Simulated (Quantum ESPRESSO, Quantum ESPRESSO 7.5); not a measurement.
# 1T-BiTeI, 1 layer, stepped through biaxial strain

What law, if any, do the results for 1T-BiTeI, 1 layer follow against biaxial strain?

Method: plane-wave DFT, PBE, GBRV ultrasoft pseudopotentials, in Quantum ESPRESSO 7.5.

This is a report of a sequence of runs, with most program output left out.

## 1. Starting point

The cell holds 3 atoms: 1 I, 1 Bi and 1 Te. Its edges and angles: a = 4.377 Å, b = 4.377 Å, c = 18.226 Å, α = 90.0°, β = 90.0°, γ = 120.0°. It derives from BiTeI. Vacuum lies along c.

Set-up: Cell and atoms are first relaxed; each strained cell is then held and the atoms relax in it. A periodic run with 15 Å of vacuum in the starting cell and a dipole correction gives the vacuum levels, and bands follow along a path.

Members -2, -1, 0, 1 and 2 took the same steps and show in the table alone.

This sheet is a model structure: its symmetry is held, and its stability is not tested here.

## 2. Variable-cell relaxation of the reference

What the set-up leaves free in this member is relaxed.

File ref.relax.in:

```
&control
  prefix = 'ref.relax'
  outdir = './out'
  pseudo_dir = './pseudo'
  nstep = 80
  forc_conv_thr = 0.0004
  calculation = 'vc-relax'
  etot_conv_thr = 1e-06
/
&system
  ibrav = 0
  nat = 3
  ntyp = 3
  ecutwfc = 50
  ecutrho = 250
  occupations = 'smearing'
  smearing = 'fd'
  degauss = 0.004
/
&electrons
  conv_thr = 1e-09
  mixing_beta = 0.4
  electron_maxstep = 120
  mixing_mode = 'plain'
/
&ions
/
&cell
  cell_dofree = '2Dxy'
  press_conv_thr = 0.3
/
ATOMIC_SPECIES
  I   126.9045  i_pbe_v1.uspp.F.UPF
  Bi  208.9804  bi_pbe_v1.uspp.F.UPF
  Te  127.6000  te_pbe_v1.uspp.F.UPF
CELL_PARAMETERS angstrom
  4.37725000000000 0.00000000000000 0.00000000000000
  -2.18862500000000 3.79080969871543 0.00000000000000
  0.00000000000000 0.00000000000000 18.22564813856289
ATOMIC_POSITIONS crystal
  I   0.666666666700 0.333333333300 0.411507999221
  Bi  0.000000000000 0.000000000000 0.503963563035
  Te  0.333333333300 0.666666666700 0.588492000779
K_POINTS automatic
  12 12 1 0 0 0
```

Launch:

```console
> OMP_NUM_THREADS=1 mpirun -n 4 pw.x -nk 4 -in ref.relax.in > ref.relax.out
```

Run time: 8.5 min. Hardware: 4 MPI ranks of Arm Neoverse V1, shared host; peak memory 0.94 GiB.

Step by step:

```
step  energy less that of the first step (eV)  largest force (eV/Å)  volume (Å³)
   1                                   0.0000                1.9569       302.42
   2                                  -0.1509                1.5984       305.00
   3                                  -0.2808                1.2386       307.73
   4                                  -0.4130                0.7547       311.63
   5                                  -0.4927                0.1623       316.98
   6                                  -0.4953                0.0645       317.68
   7                                  -0.4958                0.0367       317.60
   8                                  -0.4967                0.0147       317.18
   9                                  -0.4983                0.0338       316.08
  10                                  -0.5004                0.0695       314.13
  11                                  -0.5023                0.0992       311.22
  12                                  -0.5033                0.0910       308.97
  13                                  -0.5037                0.0559       308.25
  14                                  -0.5038                0.0183       308.22
  15                                  -0.5039                0.0083       308.37
  16                                  -0.5039                0.0016       308.44
  17                                  -0.5039                0.0017       308.44
```

```csv
cell as run,before,after,change
a (Å),4.377,4.421,+1.0 %
b (Å),4.377,4.421,+1.0 %
```

The atoms that moved most (Å, along periodic axes as changes of fractional coordinates times the final cell, across vacuum about the mean position):

```
atom     dx     dy      dz  length
  I1  0.000  0.000  -0.311   0.311
 Te3  0.000  0.000   0.239   0.239
 Bi2  0.000  0.000   0.073   0.073
```

The relaxed structure:

```cif
data_structure
_symmetry_space_group_name_H-M 'P 1'
_symmetry_Int_Tables_number 1
_cell_length_a 4.4206
_cell_length_b 4.4206
_cell_length_c 18.2256
_cell_angle_alpha 90.000
_cell_angle_beta 90.000
_cell_angle_gamma 120.000
_cell_volume 308.44
loop_
_atom_site_label
_atom_site_type_symbol
_atom_site_fract_x
_atom_site_fract_y
_atom_site_fract_z
_atom_site_occupancy
I1 I 0.66667 0.33333 0.39442 1
Bi2 Bi 0.00000 0.00000 0.50796 1
Te3 Te 0.33333 0.66667 0.60158 1
```

 The last row is no step: it is a fresh SCF in the final cell with a new plane-wave basis, -0 meV from the row before.

Read from the output:

```
free energy  : -3775.6593 eV
Fermi energy : -0.9298 eV
```

## 3. Relaxing the ions, -4 %

File m0.relax.in:

```
&control
  prefix = 'm0.relax'
  outdir = './out'
  pseudo_dir = './pseudo'
  nstep = 40
  forc_conv_thr = 0.0003
  calculation = 'relax'
  tstress = .true.
/
&system
  ibrav = 0
  nat = 3
  ntyp = 3
  ecutwfc = 50
  ecutrho = 250
  occupations = 'smearing'
  smearing = 'fd'
  degauss = 0.002
/
&electrons
  conv_thr = 1e-09
  mixing_beta = 0.4
  electron_maxstep = 120
  mixing_mode = 'plain'
/
&ions
/
ATOMIC_SPECIES
  I   126.9045  i_pbe_v1.uspp.F.UPF
  Bi  208.9804  bi_pbe_v1.uspp.F.UPF
  Te  127.6000  te_pbe_v1.uspp.F.UPF
CELL_PARAMETERS angstrom
  4.24377064032000 0.00000000000000 0.00000000000000
  -2.12188532064000 3.67521318240000 0.00000000000000
  0.00000000000000 0.00000000000000 18.22564813900000
ATOMIC_POSITIONS crystal
  I   0.666666666700 0.333333333300 0.394419875900
  Bi  0.000000000000 0.000000000000 0.507959079600
  Te  0.333333333300 0.666666666700 0.601584607600
K_POINTS automatic
  12 12 1 0 0 0
```

Launch:

```console
> OMP_NUM_THREADS=1 mpirun -n 4 pw.x -nk 4 -in m0.relax.in > m0.relax.out
```

Wall time 4.3 min (4 MPI ranks); peak memory 0.89 GiB.

Relaxation path:

```csv
step,energy less that of the first step (eV),largest force (eV/Å)
1,0.0000,0.6320
2,-0.0114,0.5017
3,-0.0216,0.3694
4,-0.0329,0.2641
5,-0.0409,0.1768
6,-0.0420,0.1452
7,-0.0430,0.0533
8,-0.0431,0.0099
9,-0.0431,0.0011
```

The atoms that moved most (Å):

| atom | dx | dy | dz | length |
| --- | --- | --- | --- | --- |
| Te3 | 0.000 | 0.000 | 0.086 | 0.086 |
| I1 | 0.000 | 0.000 | -0.085 | 0.085 |

The relaxed structure:

```
CELL_PARAMETERS angstrom
4.24377 0.00000 0.00000
-2.12189 3.67521 0.00000
0.00000 0.00000 18.22565
ATOMIC_POSITIONS crystal
I 0.66667 0.33333 0.38973
Bi 0.00000 0.00000 0.50793
Te 0.33333 0.66667 0.60630
```

The relaxation lowers the energy by 14 meV an atom.

Read from the output:

* free energy: -3775.5963 eV
* Fermi energy: -0.5797 eV

## 4. SCF with pw.x, -4 %

The self-consistent run of this member.

File m0.scf.in:

```
&control
  prefix = 'm0.scf'
  outdir = './out'
  pseudo_dir = './pseudo'
  calculation = 'scf'
  tprnfor = .true.
  tefield = .true.
  dipfield = .true.
/
&system
  ibrav = 0
  nat = 3
  ntyp = 3
  ecutwfc = 40
  ecutrho = 200
  occupations = 'smearing'
  smearing = 'fd'
  degauss = 0.002
  edir = 3
  emaxpos = 0.97
  eopreg = 0.04
  eamp = 0.0
  nbnd = 18
/
&electrons
  conv_thr = 1e-09
  mixing_beta = 0.4
  electron_maxstep = 120
  mixing_mode = 'plain'
/
ATOMIC_SPECIES
  I   126.9045  i_pbe_v1.uspp.F.UPF
  Bi  208.9804  bi_pbe_v1.uspp.F.UPF
  Te  127.6000  te_pbe_v1.uspp.F.UPF
CELL_PARAMETERS angstrom
  4.24377064032000 0.00000000000000 0.00000000000000
  -2.12188532064000 3.67521318240000 0.00000000000000
  0.00000000000000 0.00000000000000 18.22564813900000
ATOMIC_POSITIONS crystal
  I   0.666666666700 0.333333333300 0.389734059000
  Bi  0.000000000000 0.000000000000 0.507931377700
  Te  0.333333333300 0.666666666700 0.606298126400
K_POINTS automatic
  12 12 1 0 0 0
```

Launch:

```console
> OMP_NUM_THREADS=1 mpirun -n 4 pw.x -nk 4 -in m0.scf.in > m0.scf.out
```

Run time: 74 s. Hardware: 4 MPI ranks; peak memory 0.83 GiB; 4.9 min of CPU time.

Numbers from this step:

```
free energy                          : -3775.5770 eV
Fermi energy                         : -0.5948 eV
dipole along the normal              : 0.03981 e·Å
valence top, on the run's zero       : -1.214 eV
conduction bottom, on the run's zero : 0.5979 eV
gap by band count                    : 1.812 eV
```

## 5. Electrostatic potential, -4 %

plot_num = 11 writes the bare and Hartree potential, from which vacuum levels or, in a crystal, the mean potential are read.

File m0.pot.in:

```
&inputpp
  prefix = 'm0.scf'
  outdir = './out'
  filplot = 'm0.pot.dat'
  plot_num = 11
/
```

Launch:

```console
> OMP_NUM_THREADS=1 mpirun -n 4 pp.x -in m0.pot.in > m0.pot.out
```

Run time: 1.2 s. Hardware: 4 MPI ranks; peak memory 0.11 GiB.

This step gave:

```
slope of the potential above                                          : 1.90e-4 eV/Å
upper vacuum line continued to the top atoms, over the valence top    : 5.371 eV
slope of the potential below                                          : -7.68e-5 eV/Å
lower vacuum line continued to the bottom atoms, over the valence top : 5.834 eV
vacuum level at the upper face over the valence top of the mesh       : 5.372 eV
vacuum level at the lower face over the valence top of the mesh       : 5.834 eV
```

Electrostatic potential energy of an electron, with the sawtooth; zero at the highest filled level of the SCF mesh. The potential energy, planar mean by z:

```
z (Å)  potential energy, planar mean (eV)
    0                                5.72
    1                                5.83
    2                                5.83
    3                                5.83
    4                                5.83
    5                                5.74
    6                                3.91
    7                               -9.75
    8                              -0.104
    9                               -10.4
   10                               -3.83
   11                                16.5
   12                                2.70
   13                                5.17
   14                                5.36
   15                                5.37
   16                                5.37
   17                                5.37
   18                                5.58
```

## 6. Bands along a path, -4 %

Bands along a path place the edges.

m0.bands.in, as its differences from the input of step 4:

```diff
@@ -1,7 +1,6 @@
 &control
-  prefix = 'm0.scf'
+  prefix = 'm0.bands'
   outdir = './out'
   pseudo_dir = './pseudo'
-  calculation = 'scf'
-  tprnfor = .true.
+  calculation = 'bands'
   tefield = .true.
@@ -22,6 +21,6 @@
   eamp = 0.0
-  nbnd = 18
+  nbnd = 20
 /
 &electrons
-  conv_thr = 1e-09
+  conv_thr = 1e-07
   mixing_beta = 0.4
@@ -42,3 +41,7 @@
   Te  0.333333333300 0.666666666700 0.606298126400
-K_POINTS automatic
-  12 12 1 0 0 0
+K_POINTS crystal_b
+4
+  0.0000000000 0.0000000000 0.0000000000 12
+  0.5000000000 0.0000000000 0.0000000000 12
+  0.3333333333 0.3333333333 0.0000000000 12
+  0.0000000000 0.0000000000 0.0000000000 1
```

Launch:

```console
> cp -r out/m0.scf.save out/m0.bands.save
> cp out/m0.scf.xml out/m0.bands.xml
> OMP_NUM_THREADS=1 mpirun -n 4 pw.x -nk 4 -in m0.bands.in > m0.bands.out
```

Elapsed: 32 s, on 4 MPI ranks; peak memory 0.38 GiB.

Read from the output:

| Item | Value |
| --- | --- |
| conduction bottom, on the run's zero | 0.5980 eV |

Band numbers count within the set of bands kept for display. The electronic bands at the labelled points (eV, zero at the highest filled level of the SCF mesh; v1 is the highest filled band, c1 the lowest empty one):

| point | v4 | v3 | v2 | v1 | c1 | c2 | c3 | c4 |
| --- | --- | --- | --- | --- | --- | --- | --- | --- |
| Γ | -0.88 | -0.52 | -0.28 | -0.28 | 1.81 | 2.33 | 2.33 | 4.74 |
| halfway | -1.66 | -1.38 | -0.51 | -0.43 | 2.15 | 2.89 | 3.21 | 5.20 |
| M | -2.17 | -1.67 | -0.93 | -0.75 | 2.27 | 2.83 | 3.04 | 4.66 |
| halfway | -2.69 | -1.47 | -1.26 | -0.64 | 2.60 | 2.92 | 3.17 | 5.36 |
| K | -3.15 | -1.42 | -1.34 | -0.78 | 2.50 | 3.09 | 3.57 | 6.93 |
| halfway | -1.92 | -1.28 | -1.00 | -0.18 | 2.41 | 2.81 | 3.28 | 5.49 |
| Γ | -0.88 | -0.52 | -0.28 | -0.28 | 1.81 | 2.33 | 2.33 | 4.74 |

Along this path the valence top lies between K and Γ and the conduction bottom at Γ.

## 7. Relaxing the ions, -3 %

File m1.relax.in:

```
&control
  prefix = 'm1.relax'
  outdir = './out'
  pseudo_dir = './pseudo'
  nstep = 40
  forc_conv_thr = 0.0003
  calculation = 'relax'
  tstress = .true.
/
&system
  ibrav = 0
  nat = 3
  ntyp = 3
  ecutwfc = 50
  ecutrho = 250
  occupations = 'smearing'
  smearing = 'fd'
  degauss = 0.002
/
&electrons
  conv_thr = 1e-09
  mixing_beta = 0.4
  electron_maxstep = 120
  mixing_mode = 'plain'
/
&ions
/
ATOMIC_SPECIES
  I   126.9045  i_pbe_v1.uspp.F.UPF
  Bi  208.9804  bi_pbe_v1.uspp.F.UPF
  Te  127.6000  te_pbe_v1.uspp.F.UPF
CELL_PARAMETERS angstrom
  4.28797658449000 0.00000000000000 0.00000000000000
  -2.14398829273000 3.71349665305000 0.00000000000000
  0.00000000000000 0.00000000000000 18.22564813900000
ATOMIC_POSITIONS crystal
  I   0.666666666700 0.333333333300 0.394419875900
  Bi  0.000000000000 0.000000000000 0.507959079600
  Te  0.333333333300 0.666666666700 0.601584607600
K_POINTS automatic
  12 12 1 0 0 0
```

Launch:

```console
> OMP_NUM_THREADS=1 mpirun -n 4 pw.x -nk 4 -in m1.relax.in > m1.relax.out
```

Wall time 4.2 min (4 MPI ranks); peak memory 0.9 GiB.

Step by step:

| step | energy less that of the first step (eV) | largest force (eV/Å) |
| --- | --- | --- |
| 1 | 0.0000 | 0.4548 |
| 2 | -0.0059 | 0.3665 |
| 3 | -0.0113 | 0.2757 |
| 4 | -0.0174 | 0.1970 |
| 5 | -0.0221 | 0.1239 |
| 6 | -0.0228 | 0.1099 |
| 7 | -0.0233 | 0.0595 |
| 8 | -0.0235 | 0.0143 |
| 9 | -0.0235 | 0.0018 |

The atoms that moved most (Å):

```csv
atom,dx,dy,dz,length
Te3,0.000,0.000,0.065,0.065
I1,0.000,0.000,-0.064,0.064
```

The relaxed structure:

```
I Bi Te
1.0
     4.28798    0.00000    0.00000
    -2.14399    3.71350    0.00000
     0.00000    0.00000   18.22565
I Bi Te
1 1 1
Direct
  0.66667 0.33333 0.39089
  0.00000 0.00000 0.50794
  0.33333 0.66667 0.60514
```

The relaxation lowers the energy by 8 meV an atom.

Numbers from this step:

- free energy: -3775.6246 eV
- Fermi energy: -0.761 eV

## 8. Ground state, -3 %

File m1.scf.in:

```
&control
  prefix = 'm1.scf'
  outdir = './out'
  pseudo_dir = './pseudo'
  calculation = 'scf'
  tprnfor = .true.
  tefield = .true.
  dipfield = .true.
/
&system
  ibrav = 0
  nat = 3
  ntyp = 3
  ecutwfc = 40
  ecutrho = 200
  occupations = 'smearing'
  smearing = 'fd'
  degauss = 0.002
  edir = 3
  emaxpos = 0.97
  eopreg = 0.04
  eamp = 0.0
  nbnd = 18
/
&electrons
  conv_thr = 1e-09
  mixing_beta = 0.4
  electron_maxstep = 120
  mixing_mode = 'plain'
/
ATOMIC_SPECIES
  I   126.9045  i_pbe_v1.uspp.F.UPF
  Bi  208.9804  bi_pbe_v1.uspp.F.UPF
  Te  127.6000  te_pbe_v1.uspp.F.UPF
CELL_PARAMETERS angstrom
  4.28797658449000 0.00000000000000 0.00000000000000
  -2.14398829273000 3.71349665305000 0.00000000000000
  0.00000000000000 0.00000000000000 18.22564813900000
ATOMIC_POSITIONS crystal
  I   0.666666666700 0.333333333300 0.390888110500
  Bi  0.000000000000 0.000000000000 0.507937835600
  Te  0.333333333300 0.666666666700 0.605137616900
K_POINTS automatic
  12 12 1 0 0 0
```

Launch:

```console
> OMP_NUM_THREADS=1 mpirun -n 4 pw.x -nk 4 -in m1.scf.in > m1.scf.out
```

It took 75 s on 4 MPI ranks; peak memory 0.79 GiB.

Numbers from this step:

* free energy: -3775.6053 eV
* Fermi energy: -0.7752 eV
* dipole along the normal: 0.03885 e·Å
* valence top, on the run's zero: -1.359 eV
* conduction bottom, on the run's zero: 0.3770 eV
* gap by band count: 1.736 eV

## 9. Relaxation with pw.x, 3 %

File m7.relax.in:

```
&control
  prefix = 'm7.relax'
  outdir = './out'
  pseudo_dir = './pseudo'
  nstep = 40
  forc_conv_thr = 0.0003
  calculation = 'relax'
  tstress = .true.
/
&system
  ibrav = 0
  nat = 3
  ntyp = 3
  ecutwfc = 50
  ecutrho = 250
  occupations = 'smearing'
  smearing = 'fd'
  degauss = 0.002
/
&electrons
  conv_thr = 1e-09
  mixing_beta = 0.4
  electron_maxstep = 120
  mixing_mode = 'plain'
/
&ions
/
ATOMIC_SPECIES
  I   126.9045  i_pbe_v1.uspp.F.UPF
  Bi  208.9804  bi_pbe_v1.uspp.F.UPF
  Te  127.6000  te_pbe_v1.uspp.F.UPF
CELL_PARAMETERS angstrom
  4.55321224951000 0.00000000000000 0.00000000000000
  -2.27660612527000 3.94319747695000 0.00000000000000
  0.00000000000000 0.00000000000000 18.22564813900000
ATOMIC_POSITIONS crystal
  I   0.666666666700 0.333333333300 0.394419875900
  Bi  0.000000000000 0.000000000000 0.507959079600
  Te  0.333333333300 0.666666666700 0.601584607600
K_POINTS automatic
  12 12 1 0 0 0
```

Launch:

```console
> OMP_NUM_THREADS=1 mpirun -n 4 pw.x -nk 4 -in m7.relax.in > m7.relax.out
```

Run time: 4.8 min. Hardware: 4 MPI ranks; peak memory 0.98 GiB.

The steps of the relaxation:

```csv
step,energy less that of the first step (eV),largest force (eV/Å)
1,0.0000,0.3519
2,-0.0037,0.3020
3,-0.0072,0.2489
4,-0.0115,0.1760
5,-0.0158,0.1298
6,-0.0177,0.1091
7,-0.0181,0.0913
8,-0.0185,0.0500
9,-0.0187,0.0025
```

The atoms that moved most (Å):

```csv
atom,dx,dy,dz,length
Te3,0.000,0.000,-0.065,0.065
I1,0.000,0.000,0.064,0.064
```

Final coordinates:

```
CELL_PARAMETERS angstrom
4.55321 0.00000 0.00000
-2.27661 3.94320 0.00000
0.00000 0.00000 18.22565
ATOMIC_POSITIONS crystal
I 0.66667 0.33333 0.39794
Bi 0.00000 0.00000 0.50799
Te 0.33333 0.66667 0.59803
```

The relaxation lowers the energy by 6 meV an atom.

This step gave:

```
free energy  : -3775.6286 eV
Fermi energy : -1.470 eV
```

(Continued in part 2 of 2.)

[Logs are printed without paths, hosts, clocks, repeated set-up lines and the standing remarks that a program may print on its own settings, such as how far it seeks lower states.]

[Hosts, paths, dates, database ids (printed as entryN), source tags and the programs' standing remarks are cut or masked in the printed files.]

[Maps of the electrostatic potential energy from the unnamed code leave out the sawtooth potential of an applied field or a dipole correction, so their vacuum need not be flat; planar profiles and work functions include it.]
